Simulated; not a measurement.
# Zr2COF MXene bilayer (AB) in a perpendicular field

Aim: how the Zr2COF MXene bilayer (AB) screens a field along its normal, and what the field does to its bands. A positive field points along +c.

Method: plane-wave DFT, PBE-D3(BJ), built-in PAW.

### 1. The starting structure

The cell holds 10 atoms: 2 F, 4 Zr, 2 C and 2 O. Its edges and angles: a = 3.289 Å, b = 3.289 Å, c = 55.644 Å, α = 90.0°, β = 90.0°, γ = 120.0°. Regions: layer 1: Zr2COF MXene, 5 atoms (1 F, 2 Zr, 1 C and 1 O); layer 2: Zr2COF MXene, 5 atoms (1 F, 2 Zr, 1 C and 1 O). Vacuum lies along c.

### 2. Relaxation

The starting cell is a guess, so the in-plane lattice and the atoms are relaxed first, with the slab cut off from its images along the normal.

input.yaml reads:

```yaml
crystal:
  lattice:
    - [3.289, 0.0, 0.0]
    - [-1.6445, 2.848357553, 0.0]
    - [0.0, 0.0, 55.6436291998]
  atoms:
    - { symbol: F, position: [0.3333333333, 0.6666666667, 0.3890831765] }
    - { symbol: Zr, position: [0.6666666667, 0.3333333333, 0.4070113642], spin: 1.0 }
    - { symbol: C, position: [0.0, 0.0, 0.4303339223] }
    - { symbol: Zr, position: [0.3333333333, 0.6666666667, 0.4536564803], spin: 1.0 }
    - { symbol: O, position: [0.6666666667, 0.3333333333, 0.474839887] }
    - { symbol: F, position: [0.6666666667, 0.3333333333, 0.525160113] }
    - { symbol: Zr, position: [0.0, 0.0, 0.5430883007], spin: -1.0 }
    - { symbol: C, position: [0.3333333333, 0.6666666667, 0.5664108588] }
    - { symbol: Zr, position: [0.6666666667, 0.3333333333, 0.5897334169], spin: -1.0 }
    - { symbol: O, position: [0.0, 0.0, 0.6109168235] }
  periodic: [true, true, false]
magnetization:
  spin_polarized: true
kpoints:
  mp_grid: { grid: [12, 12, 1] }
hamiltonian:
  xc: pbe
  dispersion: d3bj
scf:
  occupations: { method: fermi_dirac, width: 0.05 }
  convergence: { dr2_threshold: 1.0e-09 }
relax:
  f_tol: 0.004
  max_steps: 90
  cell: {}
output:
  write_potential: true
  write_density: true
  volumetric_format: npy
```

The run is started by

```bash
dft run input.yaml --threads 4 --pin off --max-ram 12288MiB --backend cpu --events-out ev --progress --plain --runs-dir out
```

Numbers of over 12 decimals in the logs are rounded to 6 here.

Log:

```text
Warning: relax.cell: scf.convergence.dr2_threshold = 1e-9 eV is looser than the 2.00305359221e-10 eV advised for a relaxation that steers and ends on the stress (1e-10 eV for each atom of the cell: 10, times the square of relax.cell.stress_2d_tol = 0.05 N/m over 22.3 Å (the atoms' height at the walk's start and 5 Å past either face), 2.238e-2 GPa, over a crystal's default 0.05). What an SCF threshold leaves in a stress goes as its square root, and in the free energy as the threshold itself, and one threshold admits the most on a small cell: [figures from the program's tests cut] Set scf.convergence.dr2_threshold to 2.00305359221e-10 eV or tighter. [rest of the remark cut]
Engine: dft, aarch64-unknown-linux-gnu
Pseudopotentials: kind: paw
Pseudopotential: F, paw, valence charge 7, recommended cutoff 420 eV (normal), F.paw
Pseudopotential: Zr, paw, valence charge 12, recommended cutoff 420 eV (normal), Zr.paw
Pseudopotential: C, paw, valence charge 4, recommended cutoff 420 eV (normal), C.paw
Pseudopotential: O, paw, valence charge 6, recommended cutoff 420 eV (normal), O.paw
Functional definition: PBE
  parameter kappa = 0.804
  parameter beta = 0.066725
  exchange = pbe_x(kappa = kappa, mu = beta*pi^2/3)
  correlation = pbe_c(beta = beta)
Crystal: 10 atoms, lattice volume = 521.283 Å³
Basis set: ecut = 420 eV, 10385 PW (Γ), exchange–correlation on 48×48×750 points (8 copies of the dense FFT grid, shifted against one another)
Bands: 53, of which v1, the nominal top of the filled ones, is band 41 counted from 1 (40 counted from 0)
Symmetry: 6 space group operations
Space group: P3m1 (ITA 156), of the structure as read, at distance tolerance 8.0e-5 Å
Magnetic group: BNS 156.49 (UNI 1279), of the structure as read, at distance tolerance 8.0e-5 Å
k-points: 19 of 144 (time reversal used)
Non-local potential: F, projectors of the file, l = 0: 2, l = 1: 2, l = 2: 1
Non-local potential: Zr, projectors of the file, l = 0: 3, l = 1: 2, l = 2: 2, l = 3: 2
Non-local potential: C, projectors of the file, l = 0: 2, l = 1: 2, l = 2: 1
Non-local potential: O, projectors of the file, l = 0: 2, l = 1: 2, l = 2: 1
PAW form: soft (Blöchl's): semilocal exchange-correlation on the pseudo side does not see the compensation charge
PAW one-centre angular grid: F, 110 points (default); XC on 64 Gauss nodes
PAW one-centre angular grid: Zr, 590 points (default); XC on 64 Gauss nodes
PAW one-centre angular grid: C, 110 points (default); XC on 64 Gauss nodes
PAW one-centre angular grid: O, 110 points (default); XC on 64 Gauss nodes
Initial density: superposition of atomic densities (neutral atoms: chi_scale 0, normalization atom)
Starting moments: Σ|m| = 4 μB on 4 of 10 sites
Starting magnetic order: compensated ferrimagnet; no operation exchanges its spin sublattices
Initial wavefunctions: pseudopotential atomic-orbital guess
Functional: x = pbe(κ = 0.804, μ = 0.219515), c = pbe(β = 0.066725)
SCF iter   1: F=—  HF=-20012.062942 eV  |F-HF|=—  |Δ(HF+E_count)|=         —  Δρ=3.79e-2 (↑3.79e-2 ↓3.79e-2)  dr2=6.00e1  dr2_m=3.73e-1  M=0.000 μB ∫|m|=1.240 μB  β_m=0.30  ethr=3.10e-3  ⟨swp⟩=10.4  Hψ=12804  notcnv=0  defer=43
Mixer restart at iter 1: flushing history
preconditioner: auto → Resta (q_TF=auto, 2.005 Å⁻¹)  ε∞=2.1  [insulator: Δε(μ)=0.273 eV  Ē_g=10.525 eV  σ=0.050 eV  W_gap=0.87  n_scr=34 (ndim 8)  ℏωp=11.0 eV  f_vac=0.719  D(μ)=0.56/eV (n_scr^D=6)  ε∞_Penn≈2.1  vacuum switching on, ρ_ref=8.0e-3 e/Å³]
spin=Collinear: Resta preconditioning applied to the charge; magnetization (m = ρ↑ − ρ↓) channel mixes plain (no charge-response kernel on spin).
SCF iter   2: F=—  HF=-20016.006938 eV  |F-HF|=—  |Δ(HF+E_count)|=    3.94e0  Δρ=6.01e-2 (↑6.01e-2 ↓5.79e-2)  dr2=2.97e3  dr2_m=2.26e-1  M=-0.104 μB ∫|m|=1.393 μB  β_m=0.11  ethr=3.10e-3  ⟨swp⟩=11.8  Hψ=9193  notcnv=1  defer=214  recentre
preconditioner: auto → LDOS  [metal: Δε(μ)=0.056 eV  Ē_g=9.855 eV  σ=0.050 eV  W_gap=0.26  n_scr=34 (ndim 8)  ℏωp=11.0 eV  f_vac=0.722  D(μ)=5.07/eV (n_scr^D=22)]
spin=Collinear: LDOS preconditioning applied to the charge; magnetization (m = ρ↑ − ρ↓) channel mixes plain (no charge-response kernel on spin).
SCF iter   3: F=—  HF=-20007.628543 eV  |F-HF|=—  |Δ(HF+E_count)|=    8.38e0  Δρ=2.96e-2 (↑2.94e-2 ↓2.96e-2)  dr2=3.58e1  dr2_m=2.92e-1  M=0.013 μB ∫|m|=1.173 μB  β_m=0.10  ethr=3.10e-3  ⟨swp⟩=7.8  Hψ=6842  notcnv=0  defer=83
SCF iter   4: F=—  HF=-20004.493475 eV  |F-HF|=—  |Δ(HF+E_count)|=    3.14e0  Δρ=2.27e-2 (↑2.18e-2 ↓2.27e-2)  dr2=1.88e1  dr2_m=2.12e-1  M=0.075 μB ∫|m|=1.064 μB  β_m=0.40  ethr=3.10e-3  ⟨swp⟩=4.1  Hψ=3780  notcnv=0  defer=152
SCF iter   5: F=—  HF=-20003.306460 eV  |F-HF|=—  |Δ(HF+E_count)|=    1.19e0  Δρ=1.77e-2 (↑1.77e-2 ↓1.68e-2)  dr2=3.54e2  dr2_m=4.39e-2  M=0.146 μB ∫|m|=0.692 μB  β_m=0.29  ethr=3.10e-3  ⟨swp⟩=16.8  Hψ=12320  notcnv=0  defer=198  recentre
SCF iter   6: F=—  HF=-20001.158869 eV  |F-HF|=—  |Δ(HF+E_count)|=    2.15e0  Δρ=6.18e-3 (↑5.96e-3 ↓6.18e-3)  dr2=1.07e1  dr2_m=3.49e-2  M=0.113 μB ∫|m|=0.700 μB  β_m=0.32  ethr=3.10e-3  ⟨swp⟩=7.5  Hψ=5211  notcnv=0  defer=167
SCF iter   7: F=—  HF=-20001.265101 eV  |F-HF|=—  |Δ(HF+E_count)|=         —  Δρ=5.30e-3 (↑5.30e-3 ↓4.75e-3)  dr2=1.13e1  dr2_m=1.97e-2  M=0.079 μB ∫|m|=0.355 μB  β_m=0.32  ethr=3.10e-3  ⟨swp⟩=5.8  Hψ=3398  notcnv=0  defer=161
SCF iter   8: F=—  HF=-20001.183063 eV  |F-HF|=—  |Δ(HF+E_count)|=   8.20e-2  Δρ=4.08e-3 (↑4.08e-3 ↓3.56e-3)  dr2=6.10e0  dr2_m=1.00e-2  M=0.063 μB ∫|m|=0.311 μB  β_m=0.22  ethr=3.10e-3  ⟨swp⟩=3.0  Hψ=2526  notcnv=0  defer=146
SCF iter   9: F=—  HF=-20001.064578 eV  |F-HF|=—  |Δ(HF+E_count)|=   1.18e-1  Δρ=2.22e-3 (↑2.22e-3 ↓1.79e-3)  dr2=3.68e-1  dr2_m=5.22e-3  M=0.062 μB ∫|m|=0.235 μB  β_m=0.35  ethr=3.10e-3  ⟨swp⟩=4.8  Hψ=2925  notcnv=0  defer=122
SCF iter  10: F=—  HF=-20001.076057 eV  |F-HF|=—  |Δ(HF+E_count)|=   1.15e-2  Δρ=1.30e-3 (↑1.30e-3 ↓1.13e-3)  dr2=6.25e-2  dr2_m=2.69e-3  M=0.049 μB ∫|m|=0.165 μB  β_m=0.67  ethr=4.49e-4  ⟨swp⟩=4.9  Hψ=3756  notcnv=0  defer=115
SCF iter  11: F=—  HF=-20001.079803 eV  |F-HF|=—  |Δ(HF+E_count)|=   3.75e-3  Δρ=8.33e-4 (↑8.33e-4 ↓7.38e-4)  dr2=5.92e-2  dr2_m=3.66e-4  M=0.023 μB ∫|m|=0.070 μB  β_m=0.61  ethr=7.62e-5  ⟨swp⟩=5.9  Hψ=4378  notcnv=0  defer=139
SCF iter  12: F=—  HF=-20001.076942 eV  |F-HF|=—  |Δ(HF+E_count)|=   2.86e-3  Δρ=3.64e-4 (↑3.64e-4 ↓3.07e-4)  dr2=1.38e-2  dr2_m=9.74e-5  M=0.016 μB ∫|m|=0.038 μB  β_m=0.76  ethr=7.22e-5  ⟨swp⟩=3.6  Hψ=3224  notcnv=0  defer=126
[...]
relax step   9: F+E_penalty+E_count = -20002.55178515 eV  Δ(F+E_penalty+E_count) = -6.413e-5 eV  max|allowed force component| = 2.856e-4 eV/Å  Δτ_max = 0.0002 Å  P = -0.009 N/m  Ω = 515.723 Å³  energy of the carried Pulay correction = +6.074e-5 eV  fix = [c, alpha, beta]  reactions: c -0.000 N/m  (5 SCF iters, accepted)
iter 1 solved again at ethr=1.01e-7 eV; its pass at ethr=3.10e-3 eV (dr2=8.24e-5 eV) is discarded
SCF iter   1: F=—  HF=-20002.552120 eV  |F-HF|=—  |Δ(HF+E_count)|=         —  Δρ=6.77e-7 (↑6.77e-7 ↓6.71e-7)  dr2=3.74e-9  dr2_m=3.09e-11  M=0.000 μB ∫|m|=0.000 μB  β_m=0.65  ethr=1.01e-7  ⟨swp⟩=6.8  Hψ=22758  notcnv=0
eigensolver tolerance schedule: the retry pair's looser diagonalisation over-reported the residual by 22060.55 of it (diagonalisation noise at 2.51 of the residual, at the tolerance the schedule requests for it); recorded, not acted on — ethr = c·dr2/N_el stays at c = 1.0e-1
spin=Collinear: LDOS preconditioning applied to the charge; magnetization (m = ρ↑ − ρ↓) channel mixes plain (no charge-response kernel on spin).
SCF iter   2: F=—  HF=-20002.551729 eV  |F-HF|=—  |Δ(HF+E_count)|=   3.91e-4  Δρ=4.83e-7 (↑4.78e-7 ↓4.83e-7)  dr2=2.83e-9  dr2_m=1.09e-11  M=0.000 μB ∫|m|=0.000 μB  β_m=0.35  ethr=4.56e-12  ⟨swp⟩=6.5  Hψ=8752  notcnv=0
SCF iter   3: F=—  HF=-20002.551729 eV  |F-HF|=—  |Δ(HF+E_count)|=  4.73e-10  Δρ=2.33e-7 (↑2.29e-7 ↓2.33e-7)  dr2=6.83e-10  dr2_m=1.06e-11  M=0.000 μB ∫|m|=0.000 μB  β_m=0.67  ethr=3.45e-12  ⟨swp⟩=2.8  Hψ=2961  notcnv=0
SCF iter   4: F=-20002.551729 eV  HF=-20002.551729 eV  |F-HF|=7.28e-12  |Δ(HF+E_count)|=  2.69e-10  Δρ=2.19e-7 (↑2.19e-7 ↓2.18e-7)  dr2=5.40e-10  dr2_m=1.61e-12  M=0.000 μB ∫|m|=0.000 μB  ethr=1.00e-12  ⟨swp⟩=15.5  Hψ=17722  notcnv=0
the starting moments were not kept: the SCF closed with an absolute magnetisation of 6.5e-6 μB, where they sum to 4 μB in size (4 sites). That is at most 0.1 of that sum. Measured as dr2_m measures the in/out step, that magnetisation stands 1.8e-12 eV from none, at or under the dr2_threshold of 1.0e-9 eV: it is no larger than a step whose dr2_m would equal this threshold.
SCF 10 converged in 4 iterations: F = -20002.551729 eV  dr2 = 5.40e-10
relax step  10: F+E_penalty+E_count = -20002.55172897 eV  Δ(F+E_penalty+E_count) = +5.618e-5 eV  max|allowed force component| = 2.754e-4 eV/Å  Δτ_max = 0.0000 Å  P = -0.010 N/m  Ω = 515.723 Å³  fix = [c, alpha, beta]  reactions: c -0.000 N/m  stress off target by 9.60e-3 N/m on what of the cell is left free  SCF on the basis re-selected at this cell (its energy is not comparable with the rows above)  (4 SCF iters)
basis re-selected at this cell: Δ(F+E_penalty+E_count) = +5.618e-5 eV, ΔP = -0.001 N/m vs the last step (what re-selecting the basis moved, of the pressure what is left beyond the Pulay correction that the steps carried, after the strain that the cell walked since its last selection, with what the two solves' SCF thresholds leave and, on support functions, any second-order correction that the steps lacked; it is no m [...]
WARN: The output density's exchange-correlation potential varies sharply where the density is thin. Do not read a vacuum level from v_tot or v_xc, or from such a field of the output density. On a cell that repeats whose density bears no net charge and no dipole along the vacuum's axis use v_es (v_loc + v_h of the components); under efield.dipole_correction with no amplitude use v_es + v_field, which holds any externa [...]
SCF converged after 4 iterations
Magnetization: 0.0000 μB (41.0000 up, 41.0000 down)
Absolute magnetization: 0.0000 μB (∫|ρ↑−ρ↓|, with the PAW one-centre terms)
Spin contamination: 0.0000 ħ² per cell (⟨S²⟩ above its minimum at these occupations)
Per-site moments (μB) at R_I (Å): [(7.019644124425206e-8, 0.952014), (1.0049422372534533e-6, 0.930586), (-3.825379284419995e-7, 0.930586), (2.625930171038673e-7, 0.879646), (1.3345748212087534e-7, 0.879646), (-2.7949717399308866e-8, 0.940921), (-6.054278739260595e-7, 0.931258), (3.277182083640949e-7, 0.931258), (-1.5634475774099054e-7, 0.874739), (-5.0027492846886444e-8, 0.874739)]
Free energy (F): -20002.551729 eV
Harris-Foulkes:  -20002.551729 eV  (|F-HF|=7.28e-12)
Internal energy: -20002.519262 eV  (E = F + TS)
E sigma→0 (E₀):  -20002.535495 eV
Entropy (-TS):   -0.032467 eV (-3.247 meV/atom)
Fermi energy:    -4.439003 eV
--- Per-component energies (eV) ---
  E_band       = -1825.307904
  E_kinetic    = 2282.649018
  E_local      = -593222.747230  (includes V_loc(G=0)·N_el)
  E_nonlocal   = 606.896692
  E_hartree    = 295162.825057
  E_xc         = -1057.119054
  E_vxc        = -1285.100282  (∫ρ·V_xc dr)
  E_paw        = -12727.535182  (= ΣΔE_a)
  E_vpaw       = -532.665341  (= ΣTr[D̂ρ^β])
  E_aug_tail   = 0.009103  (compensation charges beyond the density's cutoff)
  E_ewald      = 288954.786202
  E_disp       = -2.283868  (pairwise vdW)
  E_smearing   = -0.032467  (= −TS)
  E_closure    = 0.000000  (closes the sum)
  Σ components = -20002.551729   (vs F -20002.551729, Δ=0.00e0)
--- Forces (eV/Å), atoms counted from 1 ---
  atom   1  F      0.00000000     0.00000000    -0.00009567
  atom   2  Zr     0.00000000     0.00000000    -0.00003984
  atom   3  C      0.00000000     0.00000000     0.00019416
  atom   4  Zr     0.00000000    -0.00000000     0.00024303
  atom   5  O     -0.00000000    -0.00000000    -0.00027604
  atom   6  F      0.00000000     0.00000000    -0.00017040
  atom   7  Zr     0.00000000     0.00000000     0.00004366
  atom   8  C      0.00000000     0.00000000     0.00017792
  atom   9  Zr     0.00000000    -0.00000000     0.00018603
  atom  10  O      0.00000000    -0.00000000    -0.00026955
  max |Σ_I F_I| component: 6.70e-6 eV/Å
--- 2D stress c σ (N/m, compression-positive) ---
       -0.009602      -0.000000      -0.000000
       -0.000000      -0.009602      -0.000000
       -0.000000      -0.000000      -0.000000
  P = ½ c Tr σ = -0.0096 N/m
--- Band table (eV; the first three rows and the last of 38) ---
  k-point 0 ↑: bands = [... 37 lower, -6.5826, -6.5509, -6.5509, -3.7078, -3.7078, -3.6942, -3.6942, -3.4861, ... 8 higher]
  k-point 1 ↑: bands = [... 37 lower, -6.7905, -6.6457, -6.6216, -3.9493, -3.9344, -3.5936, -3.5880, -3.3597, ... 8 higher]
  k-point 2 ↑: bands = [... 37 lower, -7.0859, -6.7829, -6.7724, -4.3702, -4.3393, -3.2919, -3.2565, -3.2533, ... 8 higher]
  k-point 18 ↓: bands = [... 37 lower, -7.7347, -7.6242, -7.5916, -3.5993, -3.5976, -2.8249, -2.7259, -2.5163, ... 8 higher]
  the weakly bound empty levels are not read free of the cell's end (no_gap_told)
--- Relaxed structure (8 steps of the walk, 8 accepted, 2 SCFs on fresh bases) ---
  F+E_penalty+E_count = -20002.55172897 eV   max|allowed force component| = 2.754e-4 eV/Å   (the final SCF, on the basis selected at the relaxed cell)
  cell:  # Å, volume = 515.7231 Å³
    - [3.271412, 0, 0]
    - [-1.635706, 2.833126, 0]
    - [0, 0, 55.6436291998]
  atoms:
    - { symbol: F, position: [0.333333, 0.666667, 0.382655] }
    - { symbol: Zr, position: [0.666667, 0.333333, 0.406491] }
    - { symbol: C, position: [-2.1994366514442847e-17, -2.3413259955221192e-17, 0.428662] }
    - { symbol: Zr, position: [0.333333, 0.666667, 0.454096] }
    - { symbol: O, position: [0.666667, 0.333333, 0.471887] }
    - { symbol: F, position: [0.666667, 0.333333, 0.523838] }
    - { symbol: Zr, position: [-8.313802995549636e-18, -1.950452752125599e-17, 0.546823] }
    - { symbol: C, position: [0.333333, 0.666667, 0.569048] }
    - { symbol: Zr, position: [0.666667, 0.333333, 0.594704] }
    - { symbol: O, position: [-1.4945673951477538e-17, -2.139934779437832e-17, 0.612030] }
```

Wall time 7.2 min (4 threads of Arm Neoverse V1, shared host); peak memory 1.5 GiB.

The steps of the relaxation:

| step | energy less that of the first step (eV) | largest force component (eV/Å) | volume (Å³) |
| --- | --- | --- | --- |
| 1 | 0.0000 | 4.1505 | 521.28 |
| 2 | -1.3533 | 1.9968 | 518.22 |
| 3 | -1.4637 | 0.3270 | 516.99 |
| 4 | -1.4730 | 0.2251 | 510.97 |
| 5 | -1.4834 | 0.0678 | 515.78 |
| 6 | -1.4836 | 0.0186 | 515.80 |
| 7 | -1.4836 | 0.0016 | 515.81 |
| 8* | -1.4802 | 0.0017 | 515.81 |
| 9 | -1.4802 | 0.0003 | 515.72 |
| 10* | -1.4802 | 0.0003 | 515.72 |

Relaxation steps marked * repeat the geometry before them on a plane-wave basis chosen anew for their cell, so energy and pressure can jump there.

The run keeps the 6 symmetry operations that it works with, so distortions that break them were not tested.

| cell as run | before | after | change |
| --- | --- | --- | --- |
| a (Å) | 3.289 | 3.271 | -0.5 % |
| b (Å) | 3.289 | 3.271 | -0.5 % |

The atoms that moved most (Å, along periodic axes as changes of fractional coordinates times the final cell, across vacuum about the mean position):

| atom | dx | dy | dz | length |
| --- | --- | --- | --- | --- |
| F1 | 0.000 | 0.000 | -0.358 | 0.358 |
| Zr9 | 0.000 | 0.000 | 0.277 | 0.277 |
| Zr7 | 0.000 | 0.000 | 0.208 | 0.208 |
| O5 | 0.000 | 0.000 | -0.164 | 0.164 |
| C8 | 0.000 | 0.000 | 0.147 | 0.147 |
| C3 | 0.000 | 0.000 | -0.093 | 0.093 |
| F6 | 0.000 | 0.000 | -0.074 | 0.074 |
| O10 | 0.000 | 0.000 | 0.062 | 0.062 |

This step gave:

- energy at zero smearing: -20002.5355 eV

The lattice constant a goes from 3.289 to 3.271 Å.

(Continued in part 2 of 4.)

[Logs are printed without paths, hosts, clocks, repeated set-up lines and the standing remarks that a program may print on its own settings, such as how far it seeks lower states.]

[Hosts, paths, dates, database ids (printed as entryN), source tags and the programs' standing remarks are cut or masked in the printed files.]

[Maps of the electrostatic potential energy from the program leave out the sawtooth potential of an applied field or a dipole correction, so their vacuum need not be flat; planar profiles and work functions include it.]
